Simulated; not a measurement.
Computed results, one entry a study.

### Core levels around V_C (C site 1) in SiC (F-43m)

The cell holds 63 atoms: 32 Si and 31 C. Cell: a = 8.759 Å, b = 8.759 Å, c = 8.759 Å, α = 90.0°, β = 90.0°, γ = 90.0°. It derives from SiC (space group F-43m). Nearest the centre at fractional (0.375, 0.375, 0.375): Si11 at 2.02 Å, Si18 at 2.02 Å, Si33 at 2.02 Å, Si56 at 2.02 Å, C5 at 3.09 Å, C6 at 3.09 Å, C7 at 3.09 Å, C13 at 3.09 Å.

| Property | Result |
| --- | --- |
| method | plane-wave PAW DFT, PBE; core-level binding energies by total-energy differences with a full core hole, atom by atom |
| program | unnamed code |
| settings | cutoff 420 eV, 1×1×1 k-mesh, smearing width 0.01 eV, host energy dense -443.58 eV/atom, host miss at planned k 0.0640589 eV/atom, planned k 1x1x1 Gamma-centred, labelled Si_a: 50, C_b: 62, Si_c: 10, C_d: 4, Si_e: 1, C_f: 38, Si_g: 7, PAW set soft 2, cell from the host's, relaxed in a run of its own |
| cost | 1 run, 65 s in all on 4 threads of Arm Neoverse V2, shared host (the runs of this entry) |
| notes | In doubt: the core-hole state may not be the lowest, which bears on core levels. The run is spin-polarised, with a total moment of 2.00 μB a cell (absolute 2.24). One k-point samples the zone, so gaps and level spacings can miss the band edges. Limits: sampling at the zone centre alone can move energies of charged and open-shell states by tenths of an eV or more in cells of this size; the images are only 8.8 Å apart; PBE makes the gap too small and tends to spread out bound carriers. |
| shift of C 1s on C5, 3.1 Å from the centre | +0.28 eV |
| shift of Si 2p on Si11, 2.0 Å from the centre | +0.25 eV |
| shift of C 1s on C39, 4.4 Å from the centre | +0.13 eV |
| shift of Si 2p on Si8, 4.8 Å from the centre | +0.12 eV |

The largest shift is +0.28 eV, on C5: a higher binding energy, as for an atom that has lost valence charge or screens less. Total-energy differences hold the final-state screening. The far atom is only some ångströms off, so it stands for the bulk roughly; holes see their images.

[Hosts, paths, dates, database ids (printed as entryN), source tags and the programs' standing remarks are cut or masked in the printed files.]
